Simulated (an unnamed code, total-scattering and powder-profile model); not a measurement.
## Cell from a noisy scan: Ca2Zn2As2O

Simulated profile: kinematic lines, pseudo-Voigt shape with a Gaussian part from the instrument and a Lorentzian part 0.9λ/(D cos θ) + 4ε tan θ from the sample; no absorption or asymmetry.

Set-up: Cu Kα1+Kα2 X-rays, λ = 1.5406 Å (Kα1); 10° to 80° in steps of 0.02°; instrument width H² = U tan²θ + V tan θ + W with U = 0.0129, V = -0.00481, W = 0.00871 deg²; strongest peak 10000 counts, Poisson noise, background 0.5 % of it at low angle. The phase is pure Ca2Zn2As2O. A made-up structure: cell and coordinates come from a PBE relaxation of a made-up starting structure. Peaks picked from the smoothed scan:

```
2θ (°)  height  FWHM (°)
12.058    77.8     0.125
21.679    10.1     0.138
24.253     2.2     0.143
27.724     5.9     0.154
29.582    14.2     0.167
32.047    46.8     0.168
36.715    18.3     0.166
37.148    21.1     0.189
38.599   100.0     0.190
42.321    51.3     0.204
44.162     8.0     0.200
48.023     2.4     0.224
49.650     8.2     0.233
51.341     1.9     0.225
57.238    14.5     0.428
57.541     9.8     0.072
60.736     4.4     0.200
61.389    12.7     0.273
62.800     2.0     0.288
66.133     0.8     0.168
67.232    10.5     0.288
69.589     1.3     0.302
70.944     5.7     0.185
71.401     4.5     0.132
73.697     5.5     0.146
73.906     3.9     0.117
74.417     2.3     0.122
74.901    18.0     0.192
75.103    10.0     0.065
76.814     3.6     0.186
```

Picked widths are read at half the prominence, so those of peaks with close neighbours or at the end of the range are artefacts. Some picked peaks are Kα2 partners.

Q: What cell do the peaks give, and how far can it be trusted?

On tetragonal axes (1/d² = (h² + k²)/a² + l²/c²) the peaks free of neighbours at other d are 12.058° = 002, 21.679° = 101, 27.724° = 103, 29.582° = 110, 32.047° = 112, 36.715° = 006, 37.148° = 105, 38.599° = 114, 42.321° = 200, 44.162° = 202, 60.736° = 109, 61.389° = 220, 67.232° = 208, 76.814° = 219. Least squares on the picked positions gives a = 4.2678 Å, c = 14.6786 Å, r.m.s. 0.0068° in 2θ. The other picked peaks are weak, overlap or lie at the end of the range, and are left out of the fit. Where Kα1 and Kα2 aren't resolved the maximum lies above the Kα1 position, which biases the cell low.

The simulation used a = 4.2685 Å, c = 14.6793 Å in I4/mmm, with crystallites of 200 nm and microstrain 0.0002; 37 lines above 0.2 % of the strongest lie in the range and 30 maxima were picked. The fitted edges miss the true ones by up to 0.0007 Å.

All indices obey h+k+l=2n, so the lattice is body-centred (I). The space group sets no further condition on zones or rows. Absences alone leave I4, I-4, I4/m, I422, I4mm, I-4m2, I-42m and I4/mmm; intensities must choose among them.

Run time: 65 s on 4 threads of Arm Neoverse V1, shared host (unnamed code, cell relaxation, PBE, Ca2Zn2As2O, 7 atoms, k-mesh 9×9×9, cutoff 420 eV).

[Logs are printed without paths, hosts, clocks, repeated set-up lines and the standing remarks that a program may print on its own settings, such as how far it seeks lower states.]

[A formula made up here can match a known compound.]
